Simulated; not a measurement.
# The 3-layer 1T-SnS2 (AA) between two gates, part 2 of 3

How do the bands of the 3-layer 1T-SnS2 (AA) follow a displacement field between two gates?

Plane-wave DFT, PBE-D3(BJ), built-in PAW (set soft_1); PAW set soft_1 (the session's first sound run).

So far. Step 2 (Relaxation): The lattice constant a goes from 3.700 to 3.668 Å.

## (3) Gated layer, displacement field 0

The slab is cut off from its images along the normal. Two sheets of opposite charge stand for the gates, so the stack stays neutral in a displacement field; barriers ahead of the sheets keep electrons from leaking to them. The uncharged case sets the zero.

The cell differs from the one that the last finished run ended in (c 53.846 → 55.992 Å).

File input.yaml:

```yaml
crystal:
  lattice:
    - [3.6679596509, 0.0, 0.0]
    - [-1.8339798255, 3.1765462378, 0.0]
    - [0.0, 0.0, 55.9920994653]
  atoms:
    - { symbol: S, position: [0.6666666667, 0.3333333333, 0.3696950141] }
    - { symbol: Sn, position: [0.0, 0.0, 0.3961693014] }
    - { symbol: S, position: [0.3333333333, 0.6666666667, 0.4226006028] }
    - { symbol: S, position: [0.6666666667, 0.3333333333, 0.4735836325] }
    - { symbol: Sn, position: [0.0, 0.0, 0.5] }
    - { symbol: S, position: [0.3333333333, 0.6666666667, 0.5264163675] }
    - { symbol: S, position: [0.6666666667, 0.3333333333, 0.5773993972] }
    - { symbol: Sn, position: [0.0, 0.0, 0.6038306986] }
    - { symbol: S, position: [0.3333333333, 0.6666666667, 0.6303049859] }
  periodic: [true, true, false]
  symmetry: { detect: true }
kpoints:
  mp_grid: { grid: [24, 24, 1] }
  band_path:
    path: [[0, 0, 0], [0.5, 0, 0], [0.33333333, 0.33333333, 0], [0, 0, 0]]
    npoints: 16
hamiltonian:
  xc: pbe
  dispersion: d3bj
  pseudopotentials: { kind: paw, paw: { folder: soft_1 } }
scf:
  occupations: { method: fermi_dirac, width: 0.02585 }
  convergence: { dr2_threshold: 1.0e-10 }
output:
  forces: true
  eigenvalues: true
  dos: { projected: true, e_range: [-3, 3], de: 0.01 }
  write_potential: true
  write_density: true
  volumetric_format: npy
  elf: true
external_charges:
  - { charge: 0, barrier: 10, axis: 3, height: 38.792, sigma: 0.25 }
  - { charge: 0, barrier: 10, axis: 3, height: 17.2, sigma: 0.25 }
```

On the command line:

```
$ dft run input.yaml --threads 4 --pin off --max-ram 8192MiB --backend cpu --events-out ev --progress --plain --runs-dir out
```

Numbers of over 12 decimals in the logs are rounded to 6 here.

The program printed:

```text
[...]
Crystal: 9 atoms, lattice volume = 652.389 Å³
Basis set: ecut = 420 eV, 12715 PW (Γ), exchange–correlation on 50×50×750 points (8 copies of the dense FFT grid, shifted against one another)
Bands: 48, of which v1, the nominal top of the filled ones, is band 39 counted from 1 (38 counted from 0)
Symmetry: 12 space group operations
[...]
k-points: 61 of 576
[...]
SCF iter   1: F=—  HF=-23492.708280 eV  |F-HF|=—  |Δ(HF+E_count)|=         —  Δρ=2.27e-2  dr2=5.34e0  ethr=3.10e-3  ⟨swp⟩=17.8  Hψ=24374  notcnv=0  defer=2
[...]
SCF iter  14: F=-23491.183654 eV  HF=-23491.183654 eV  |F-HF|=1.09e-10  |Δ(HF+E_count)|=  1.16e-10  Δρ=4.42e-8  dr2=3.04e-11  ethr=1.00e-12  ⟨swp⟩=31.0  Hψ=31887  notcnv=0
SCF 1 converged in 14 iterations: F = -23491.183654 eV  dr2 = 3.04e-11
[...]
NSCF: frozen V_eff on 49 k-points
SCF converged after 14 iterations
Free energy (F): -23491.183654 eV
[...]
Internal energy: -23491.183654 eV  (E = F + TS)
E sigma→0 (E₀):  -23491.183654 eV
Fermi energy:    -5.906332 eV
[...]
--- Forces (eV/Å), atoms and charges each counted from 1 ---
  atom   1  S      0.00000000     0.00000000     0.00320968
  atom   2  Sn     0.00000000    -0.00000000     0.00123631
  atom   3  S     -0.00000000    -0.00000000    -0.00018415
  atom   4  S      0.00000000     0.00000000     0.00050387
  atom   5  Sn    -0.00000000    -0.00000000     0.00000000
  atom   6  S     -0.00000000    -0.00000000    -0.00050387
  atom   7  S      0.00000000     0.00000000     0.00018415
  atom   8  Sn     0.00000000     0.00000000    -0.00123631
  atom   9  S     -0.00000000    -0.00000000    -0.00320968
  external charge   1     0.00000000     0.00000000     0.00443274
  external charge   2     0.00000000     0.00000000    -0.00443105
  max |Σ_I F_I| component, the external charges' with the atoms': 1.69e-6 eV/Å
--- Band table (eV; the first three rows and the last of 61) ---
  k-point 0: bands = [... 35 lower, -6.8689, -6.8573, -6.8294, -6.8294, -4.6222, -4.1705, -3.7275, -2.9585, ... 5 higher]
  k-point 1: bands = [... 35 lower, -6.9038, -6.8424, -6.8127, -6.8009, -4.4989, -4.0971, -3.7042, -2.8466, ... 5 higher]
  k-point 2: bands = [... 35 lower, -6.8844, -6.8009, -6.7617, -6.7523, -4.2170, -3.9381, -3.6752, -2.5687, ... 5 higher]
  k-point 60: bands = [... 35 lower, -7.4205, -7.4205, -7.0272, -7.0272, -4.5252, -4.1300, -3.7402, -1.1013, ... 5 higher]
```

It took 2.3 min on 4 threads of Arm Neoverse V1, shared host; peak memory 2.1 GiB.

The column dr2 measures how far the density is from self-consistency, as an energy; F and HF (Harris–Foulkes) agree once it is small.

This step gave:

```yaml
gap_on_the_k_mesh: 1.463 eV
gap_along_the_path: 1.459 eV
smallest_direct_gap_along_the_path: 1.713 eV
gap_the_smaller_of_path_and_mesh: 1.459 eV
potential_beyond_the_upper_barrier_and_gate_less_the_barrier_from_the_fermi_level: 5.906 eV
```

Running mean over a fixed 2.5 Å (it still follows the layers) of the planar mean; beyond a gate it holds the 10 eV model barrier. Table of electron's electrostatic potential energy less the Fermi level by z:

z (Å), electron's electrostatic potential energy less the Fermi level (eV) and a bar from the least value:
```
        4       15.9 ##############################
        6       15.9 ##############################
        8       15.9 ##############################
       10       15.9 ##############################
       12       15.9 ##############################
       14       15.9 ##############################
       16       15.4 #############################
       18        7.7 ###################
       20        0.3 #########
       22       -6.0 
       24       -1.5 ######
       26       -0.8 #######
       28       -6.1 
       30       -0.7 #######
       32       -1.6 ######
       34       -6.0 
       36        0.3 #########
       38        7.7 ###################
       40       15.4 #############################
       42       15.9 ##############################
       44       15.9 ##############################
       46       15.9 ##############################
       48       15.9 ##############################
       50       15.9 ##############################
       52       15.9 ##############################
```

The density of states has structure finer than the step of the table below, so its rows give means over 0.2 eV, whole bins alone (the curve runs from -3 to 2.71 eV). Peaks (eV: height): -2.92: 14.7, -1.49: 13.7, -1.42: 19.8, -1.34: 14.4, -1.19: 17.1, -1.04: 23.3, -1.00: 20.8.

Density of states against energy, zero at the Fermi level of the run, which the smearing sets inside the gap; means over each step:

| energy (eV) | density of states (states/eV a cell) |
| --- | --- |
| -2.8 | 5.90 |
| -2.6 | 6.21 |
| -2.4 | 4.39 |
| -2.2 | 4.86 |
| -2.0 | 5.47 |
| -1.8 | 7.97 |
| -1.6 | 9.05 |
| -1.4 | 12.2 |
| -1.2 | 12.5 |
| -1.0 | 15.2 |
| -0.8 | 4.54 |
| -0.6 | 0 |
| -0.4 | 0 |
| -0.2 | 0 |
| 0.0 | 0 |
| 0.2 | 0 |
| 0.4 | 0 |
| 0.6 | 0 |
| 0.8 | 1.23 |
| 1.0 | 2.29 |
| 1.2 | 2.83 |
| 1.4 | 4.71 |
| 1.6 | 4.45 |
| 1.8 | 5.67 |
| 2.0 | 5.79 |
| 2.2 | 3.00 |
| 2.4 | 0 |

Projected DOS per atom over height of the atomic layer and energy from the Fermi level. Layers: S Sn S S Sn S S Sn S from below.

Ten even steps from '_' (0.00 states/eV) to '@' (2.75 states/eV), each cell a mean:
```
__________________
__________________
..::....::....::..
::::::..::..::::::
..::....::....::..
..................
__..____..____..__
__________________
__________________
__________________
__________________
__________________
__________________
::__::--__--::__::
%%__@@@@__@@@@__%%
##__%%==__==%%__##
++__++==__==++__++
==__--==__==--__==
::__::--__--::__::
::__::::__::::__::
::..::--..--::..::
--..--::..::--..--
```
Columns: height of the atomic layer (Å) from 20.7 to 35.3 (not evenly spaced); rows upwards: energy from the Fermi level (eV) from -2.98 to 2.67.

The electronic bands at the labelled points (eV, zero at the Fermi level of the run, which the smearing sets inside the gap):

```csv
point,band 36,band 37,band 38,band 39,band 40,band 41,band 42,band 43
Γ,-0.96,-0.95,-0.92,-0.92,1.28,1.74,2.18,2.95
halfway,-1.07,-0.94,-0.90,-0.84,1.48,1.73,1.94,3.97
M,-1.34,-1.29,-1.13,-1.00,0.72,0.73,0.92,3.79
halfway,-1.55,-1.43,-1.21,-1.07,1.38,1.48,1.58,4.61
K,-1.51,-1.51,-1.12,-1.12,1.38,1.78,2.17,4.81
halfway,-1.59,-1.34,-0.97,-0.82,1.98,2.01,2.01,4.63
Γ,-0.96,-0.95,-0.92,-0.92,1.28,1.74,2.18,2.95
```

Electrostatic potential energy in the ca plane at fractional y = 0.000, with atoms of Sn within 0.2 Å of it. With pseudopotentials it is smooth inside the atoms' cores, unlike the true potential.

Values in eV, 6 rows by 16 columns, each cell a mean:
```
 10  10  10   8   1   0  -1  -8 -22 -23  -4  -1  -1 -13 -18 -23
 10  10  10   8   1   0  -1  -5 -17 -14  -4  -1  -2  -6 -19 -11
 10  10  10   8   1   0  -2  -7  -5  -5  -6  -2  -3  -6  -5  -6
 10  10  10   8   1   0  -2  -6  -6  -6  -5  -1  -3  -6  -7  -6
 10  10  10   8   1   0  -1  -5 -24 -20  -4  -1  -2  -8 -27 -16
 10  10  10   8   1   0  -1  -9 -15 -20  -5  -1  -1 -15  -9 -22
```
Columns run along c (16.0 Å, from fractional 0.24 to 0.53 of the cell; values clipped at the 3rd and 97th percentile), rows up along a (3.7 Å). Atoms in or near the plane, at fractional coordinates: Sn at (0.40, 0.00), Sn at (0.50, 0.00).

Valence density in the ca plane at fractional y = 0.000, with atoms of Sn within 0.2 Å of it. It is the smooth field of the valence electrons, not physical close to the nuclei.

Ten steps, logarithmic in the rise over the least value, from '0' (0 e/Å³) to '9' (11 e/Å³), each cell a mean:
```
00000000000000000000126898521000000012689852
00000000000000000001124676321100000112467632
00000000000000000011222333222110001122233322
00000000000000000012222222222210011222222222
00000000000000000122322111223211012232211122
00000000000000000112222112222211011222211222
00000000000000000012222222222210001222222222
00000000000000000001123454321100000112345432
00000000000000000000125787421000000012578742
00000000000000000000126999621000000013699962
```
Columns run along c (16.0 Å, from fractional 0.24 to 0.53 of the cell), rows up along a (3.7 Å). Atoms in or near the plane, at fractional coordinates: Sn at (0.40, 0.00), Sn at (0.50, 0.00).

ELF in the ca plane at fractional y = 0.000, with atoms of Sn within 0.2 Å of it. It is the smooth field of the valence electrons, not physical close to the nuclei.

Ten even steps from '0' (0.00) to '9' (0.76), each cell a mean:
```
00000000000000000000222000221000000022200022
00000000000000000012333212333210001233321233
00000000000000001356664333466631014666433346
00000000000000014689985323689862027998532368
00000000000000125899986213699982038998621369
00000000000000025799986323689972038998632368
00000000000000013578875323578751026787532357
00000000000000000134443323344320002444332334
00000000000000000001232101332100000123210133
00000000000000000000122000221000000022200022
```
Columns run along c (16.0 Å, from fractional 0.24 to 0.53 of the cell), rows up along a (3.7 Å). Atoms in or near the plane, at fractional coordinates: Sn at (0.40, 0.00), Sn at (0.50, 0.00).

The gap, the smaller of path and mesh, is 1.459 eV.

## (4) Gated layer, displacement field 0.905 V/nm

input.yaml: that of step 3 with these lines changed.

```diff
@@ -32,3 +32,2 @@
   eigenvalues: true
-  dos: { projected: true, e_range: [-3, 3], de: 0.01 }
   write_potential: true
@@ -36,5 +35,6 @@
   volumetric_format: npy
-  elf: true
 external_charges:
   - { charge: 0, barrier: 10, axis: 3, height: 38.792, sigma: 0.25 }
+  - { charge: -0.005826, axis: 3, height: 40.292, sigma: 0.5 }
   - { charge: 0, barrier: 10, axis: 3, height: 17.2, sigma: 0.25 }
+  - { charge: 0.005826, axis: 3, height: 15.7, sigma: 0.5 }
```

The program printed:

```text
[...]
Crystal: 9 atoms, lattice volume = 652.389 Å³
Basis set: ecut = 420 eV, 12715 PW (Γ), exchange–correlation on 50×50×750 points (8 copies of the dense FFT grid, shifted against one another)
Bands: 48, of which v1, the nominal top of the filled ones, is band 39 counted from 1 (38 counted from 0)
Symmetry: 6 space group operations
k-points: 61 of 576 (time reversal used)
[...]
SCF iter   1: F=—  HF=-23492.705525 eV  |F-HF|=—  |Δ(HF+E_count)|=         —  Δρ=2.27e-2  dr2=5.34e0  ethr=3.10e-3  ⟨swp⟩=18.1  Hψ=24696  notcnv=0  defer=1
[...]
SCF iter  17: F=-23491.181184 eV  HF=-23491.181184 eV  |F-HF|=1.46e-10  |Δ(HF+E_count)|=  3.02e-10  Δρ=3.33e-8  dr2=2.82e-11  ethr=1.00e-12  ⟨swp⟩=29.9  Hψ=30098  notcnv=0
SCF 1 converged in 17 iterations: F = -23491.181184 eV  dr2 = 2.82e-11
[...]
SCF converged after 17 iterations
Free energy (F): -23491.181184 eV
[...]
Internal energy: -23491.181184 eV  (E = F + TS)
E sigma→0 (E₀):  -23491.181184 eV
Fermi energy:    -5.918625 eV
[...]
--- Forces (eV/Å), atoms and charges each counted from 1 ---
  atom   1  S      0.00000000     0.00000000    -0.01249539
  atom   2  Sn     0.00000000    -0.00000000     0.03031617
  atom   3  S     -0.00000000    -0.00000000    -0.01336034
  atom   4  S      0.00000000     0.00000000    -0.01278036
  atom   5  Sn     0.00000000    -0.00000000     0.02606151
  atom   6  S     -0.00000000    -0.00000000    -0.01317906
  atom   7  S      0.00000000     0.00000000    -0.01360373
  atom   8  Sn    -0.00000000     0.00000000     0.02792458
  atom   9  S     -0.00000000    -0.00000000    -0.01837678
  external charge   1     0.00000000     0.00000000     0.00418676
  external charge   2     0.00000000     0.00000000    -0.00026366
  external charge   3     0.00000000     0.00000000    -0.00469325
  external charge   4     0.00000000     0.00000000     0.00026347
  max |Σ_I F_I| component, the external charges' with the atoms': 9.01e-8 eV/Å
--- Band table (eV; the first three rows and the last of 61) ---
  k-point 0: bands = [... 35 lower, -6.8889, -6.8535, -6.7788, -6.7788, -4.6304, -4.1691, -3.7219, -3.0031, ... 5 higher]
  k-point 1: bands = [... 35 lower, -6.8636, -6.8623, -6.8034, -6.7513, -4.5081, -4.0954, -3.6979, -2.8899, ... 5 higher]
  k-point 2: bands = [... 35 lower, -6.9128, -6.8193, -6.7570, -6.7062, -4.2300, -3.9360, -3.6655, -2.6101, ... 5 higher]
  k-point 60: bands = [... 35 lower, -7.4261, -7.4179, -7.0287, -7.0101, -4.5331, -4.1312, -3.7323, -1.1189, ... 5 higher]
```

Wall time 2.2 min (4 threads); peak memory 1.8 GiB.

Numbers from this step:

```yaml
gap_on_the_k_mesh: 1.406 eV
gap_along_the_path: 1.405 eV
smallest_direct_gap_along_the_path: 1.646 eV
gap_the_smaller_of_path_and_mesh: 1.405 eV
potential_beyond_the_upper_barrier_and_gate_less_the_barrier_from_the_fermi_level: 6.368 eV
```

The electronic bands at the labelled points (eV, zero at the Fermi level of the run, which the smearing sets inside the gap):

```csv
point,band 36,band 37,band 38,band 39,band 40,band 41,band 42,band 43
Γ,-0.97,-0.93,-0.86,-0.86,1.29,1.75,2.20,2.92
halfway,-1.08,-0.94,-0.88,-0.80,1.48,1.74,1.97,3.96
M,-1.30,-1.28,-1.13,-0.97,0.68,0.78,0.95,3.78
halfway,-1.54,-1.42,-1.19,-1.04,1.37,1.49,1.62,4.61
K,-1.51,-1.50,-1.11,-1.09,1.39,1.79,2.19,4.80
halfway,-1.58,-1.33,-0.96,-0.79,1.94,1.99,2.10,4.62
Γ,-0.97,-0.93,-0.86,-0.86,1.29,1.75,2.20,2.92
```

The gap, the smaller of path and mesh, is 1.405 eV.

## (5) Gated layer, displacement field 1.81 V/nm

input.yaml: that of step 4 with these lines changed.

```diff
@@ -37,4 +37,4 @@
   - { charge: 0, barrier: 10, axis: 3, height: 38.792, sigma: 0.25 }
-  - { charge: -0.005826, axis: 3, height: 40.292, sigma: 0.5 }
+  - { charge: -0.011651, axis: 3, height: 40.292, sigma: 0.5 }
   - { charge: 0, barrier: 10, axis: 3, height: 17.2, sigma: 0.25 }
-  - { charge: 0.005826, axis: 3, height: 15.7, sigma: 0.5 }
+  - { charge: 0.011651, axis: 3, height: 15.7, sigma: 0.5 }
```

The program printed:

```text
[...]
Crystal: 9 atoms, lattice volume = 652.389 Å³
Basis set: ecut = 420 eV, 12715 PW (Γ), exchange–correlation on 50×50×750 points (8 copies of the dense FFT grid, shifted against one another)
Bands: 48, of which v1, the nominal top of the filled ones, is band 39 counted from 1 (38 counted from 0)
Symmetry: 6 space group operations
k-points: 61 of 576 (time reversal used)
[...]
--- Band table (eV; the first three rows and the last of 61) ---
  k-point 0: bands = [... 35 lower, -6.8951, -6.8423, -6.7059, -6.7059, -4.6541, -4.1654, -3.7057, -3.0787, ... 5 higher]
  k-point 1: bands = [... 35 lower, -6.8697, -6.8217, -6.7634, -6.6789, -4.5345, -4.0912, -3.6795, -2.9654, ... 5 higher]
  k-point 2: bands = [... 35 lower, -6.9769, -6.8282, -6.7433, -6.6353, -4.2654, -3.9316, -3.6382, -2.6846, ... 5 higher]
  k-point 60: bands = [... 35 lower, -7.4344, -7.4177, -7.0153, -6.9791, -4.5561, -4.1346, -3.7096, -1.1491, ... 5 higher]
[key lines of the parts left out:]
SCF converged after 19 iterations
Free energy (F): -23491.173777 eV
Fermi energy:    -5.932783 eV
```

Elapsed: 2.3 min, on 4 threads; peak memory 1.8 GiB; 9.2 min of CPU time.

Electronic bands along the path, in eV, zero at the Fermi level of the run, which the smearing sets inside the gap:

```csv
point,band 36,band 37,band 38,band 39,band 40,band 41,band 42,band 43
Γ,-0.96,-0.91,-0.77,-0.77,1.28,1.77,2.23,2.85
halfway,-1.12,-0.94,-0.85,-0.73,1.46,1.75,2.02,3.92
M,-1.33,-1.21,-1.12,-0.90,0.62,0.82,1.01,3.74
halfway,-1.53,-1.40,-1.17,-1.00,1.32,1.51,1.69,4.60
K,-1.50,-1.49,-1.08,-1.05,1.38,1.80,2.22,4.78
halfway,-1.56,-1.30,-0.96,-0.75,1.88,2.00,2.19,4.57
Γ,-0.96,-0.91,-0.77,-0.77,1.28,1.77,2.23,2.85
```

The gap, the smaller of path and mesh, is 1.296 eV.

## (6) Gated layer, displacement field 2.71 V/nm

input.yaml: that of step 5 with these lines changed.

```diff
@@ -37,4 +37,4 @@
   - { charge: 0, barrier: 10, axis: 3, height: 38.792, sigma: 0.25 }
-  - { charge: -0.011651, axis: 3, height: 40.292, sigma: 0.5 }
+  - { charge: -0.017477, axis: 3, height: 40.292, sigma: 0.5 }
   - { charge: 0, barrier: 10, axis: 3, height: 17.2, sigma: 0.25 }
-  - { charge: 0.011651, axis: 3, height: 15.7, sigma: 0.5 }
+  - { charge: 0.017477, axis: 3, height: 15.7, sigma: 0.5 }
```

The program printed:

```text
[...]
Crystal: 9 atoms, lattice volume = 652.389 Å³
Basis set: ecut = 420 eV, 12715 PW (Γ), exchange–correlation on 50×50×750 points (8 copies of the dense FFT grid, shifted against one another)
Bands: 48, of which v1, the nominal top of the filled ones, is band 39 counted from 1 (38 counted from 0)
Symmetry: 6 space group operations
k-points: 61 of 576 (time reversal used)
[...]
--- Band table (eV; the first three rows and the last of 61) ---
  k-point 0: bands = [... 35 lower, -6.8941, -6.8242, -6.6307, -6.6307, -4.6907, -4.1608, -3.6800, -3.1567, ... 5 higher]
  k-point 1: bands = [... 35 lower, -6.8714, -6.7956, -6.6971, -6.6042, -4.5746, -4.0864, -3.6504, -3.0437, ... 5 higher]
  k-point 2: bands = [... 35 lower, -6.9458, -6.8317, -6.7213, -6.5615, -4.3163, -3.9279, -3.5973, -2.7629, ... 5 higher]
  k-point 60: bands = [... 35 lower, -7.4444, -7.4191, -6.9893, -6.9371, -4.5920, -4.1394, -3.6751, -1.1901, ... 5 higher]
[key lines of the parts left out:]
SCF converged after 19 iterations
Free energy (F): -23491.161435 eV
Fermi energy:    -5.939464 eV
```

Wall time 2.4 min (4 threads); peak memory 1.8 GiB; 9.3 min of CPU time.

The gap, the smaller of path and mesh, is 1.152 eV.

## (7) Gated layer, displacement field 3.62 V/nm

input.yaml: that of step 6 with these lines changed.

```diff
@@ -32,2 +32,3 @@
   eigenvalues: true
+  dos: { projected: true, e_range: [-3, 3], de: 0.01 }
   write_potential: true
@@ -35,6 +36,7 @@
   volumetric_format: npy
+  elf: true
 external_charges:
   - { charge: 0, barrier: 10, axis: 3, height: 38.792, sigma: 0.25 }
-  - { charge: -0.017477, axis: 3, height: 40.292, sigma: 0.5 }
+  - { charge: -0.023303, axis: 3, height: 40.292, sigma: 0.5 }
   - { charge: 0, barrier: 10, axis: 3, height: 17.2, sigma: 0.25 }
-  - { charge: 0.017477, axis: 3, height: 15.7, sigma: 0.5 }
+  - { charge: 0.023303, axis: 3, height: 15.7, sigma: 0.5 }
```

The program printed:

```text
[...]
Crystal: 9 atoms, lattice volume = 652.389 Å³
Basis set: ecut = 420 eV, 12715 PW (Γ), exchange–correlation on 50×50×750 points (8 copies of the dense FFT grid, shifted against one another)
Bands: 48, of which v1, the nominal top of the filled ones, is band 39 counted from 1 (38 counted from 0)
Symmetry: 6 space group operations
k-points: 61 of 576 (time reversal used)
[...]
--- Band table (eV; the first three rows and the last of 61) ---
  k-point 0: bands = [... 35 lower, -6.8842, -6.8001, -6.5557, -6.5557, -4.7373, -4.1568, -3.6465, -3.2350, ... 5 higher]
  k-point 1: bands = [... 35 lower, -6.8704, -6.7688, -6.6252, -6.5296, -4.6249, -4.0825, -3.6129, -3.1224, ... 5 higher]
  k-point 2: bands = [... 35 lower, -6.8767, -6.8339, -6.6922, -6.4877, -4.3769, -3.9262, -3.5473, -2.8420, ... 5 higher]
  k-point 60: bands = [... 35 lower, -7.4552, -7.4211, -6.9540, -6.8872, -4.6382, -4.1449, -3.6319, -1.2398, ... 5 higher]
[key lines of the parts left out:]
SCF converged after 19 iterations
Free energy (F): -23491.144167 eV
Fermi energy:    -5.942711 eV
```

Wall time 2.4 min (4 threads); peak memory 2 GiB; 9.7 min of CPU time.

The gap, the smaller of path and mesh, is 1.004 eV.

(Part 2 of 3 ends here.)

[Logs are printed without paths, hosts, clocks, repeated set-up lines and the standing remarks that a program may print on its own settings, such as how far it seeks lower states.]

[Hosts, paths, dates, database ids (printed as entryN), source tags and the programs' standing remarks are cut or masked in the printed files.]

[Maps of the electrostatic potential energy from the program leave out the sawtooth potential of an applied field or a dipole correction, so their vacuum need not be flat; planar profiles and work functions include it.]

[The density of states shown here was stored with 400 of the rows of the run's finer table, so its peaks can read low, often by over a quarter, or be missed, and its means over a window can be off by a tenth or more.]
